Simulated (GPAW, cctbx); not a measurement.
# ZrN under hydrostatic strain (PBE): the 111 structure factor

Question: how do the X-ray and electron structure factors of 111 follow the lattice constant, and does the bonding part keep its size?

ZrN (Fm-3m, 8 atoms in the cube) is run at 7 fixed lattice constants; settings at the smallest: PBE, 600 eV, 12×12×12 k-points, Fermi–Dirac width 0.1 eV. All densities: GPAW, PBE, all-electron density rebuilt from PAW, static atoms, no spin–orbit coupling; “free” means superposed spherical PBE atoms. F and V are absolute values.

```
 a (Å)   d (Å)  F free (e)  F crystal (e)  ΔF (e)  V free (V)  V crystal (V)  Δρ at the bond midpoint (e/Å³)
4.4160  2.5496      107.69         106.29   -1.40       8.412          8.895                           +0.01
4.4850  2.5894      108.06         106.66   -1.40       8.156          8.634                           +0.01
4.6000  2.6558      108.65         107.24   -1.41       7.755          8.223                           +0.01
4.6598  2.6903      108.95         107.54   -1.42       7.557          8.021                           +0.01
4.7196  2.7249      109.25         107.82   -1.42       7.366          7.827                           +0.01
4.7840  2.7620      109.55         108.12   -1.43       7.168          7.625                           +0.01
```

**Problem.** Fit |V(111)| of the crystal against a and predict it at a = 4.5448 Å.

Take x = a − 4.6. Least squares by hand for |V| = A + B·x, n = 6: Σx = 0.06440, Σy = 49.2250, Σx² = 0.098817, Σxy = 0.1892. B = (nΣxy − ΣxΣy)/(nΣx² − (Σx)²) = -3.4565, A = (Σy − BΣx)/n = 8.2413. Residuals: +0.018, -0.005, -0.018, -0.014, -0.001, +0.020 V.

At x = -0.0552 the line gives 8.432 V.

A parabola through the same points has an x² coefficient of +1.0870 (r.m.s. residual 0.000, against 0.014 for the line) and gives 8.417 V.

The withheld run gives 8.416 V: the line misses by +0.016 and the parabola by +0.001 V, on a range of 1.270 V across the series. Its full row: a (Å) 4.5448, d (Å) 2.6239, F free (e) 108.37, F crystal (e) 106.97, ΔF (e) -1.40, V free (V) 7.944, V crystal (V) 8.416, Δρ at the bond midpoint (e/Å³) +0.01.

|V| falls by 0.159 V, or 1.9 %, for each per cent of expansion. The bonding part ΔF goes from -1.40 e at the smallest cell to -1.43 e at the largest, nearly constant. In V it is worth +5.7 to +6.4 %.

Wall times in the study that this comes from, which may hold more runs than are used here (ZrN), on shared hosts:

| program | run | level | atoms | k-mesh | cutoff | hardware | runs | wall time |
| --- | --- | --- | --- | --- | --- | --- | --- | --- |
| GPAW | SCF and density | PBE | 2 | 12×12×12 | 600 eV | 4 MPI ranks of Arm Neoverse N1 | 1 | 18 s |
| cctbx | structure factors | – | – | – | – | 1 thread of Arm Neoverse N1 | 7 | 0.46 to 1.3 s each |
| GPAW | SCF and density | PBE | 2 | 11×11×11 | 600 eV | 4 MPI ranks of Arm Neoverse N1 | 6 | 13 to 27 s each |

Each time is that of one step. Some steps read the files of earlier runs, which need not all be listed here.

[Logs are printed without paths, hosts, clocks, repeated set-up lines and the standing remarks that a program may print on its own settings, such as how far it seeks lower states.]
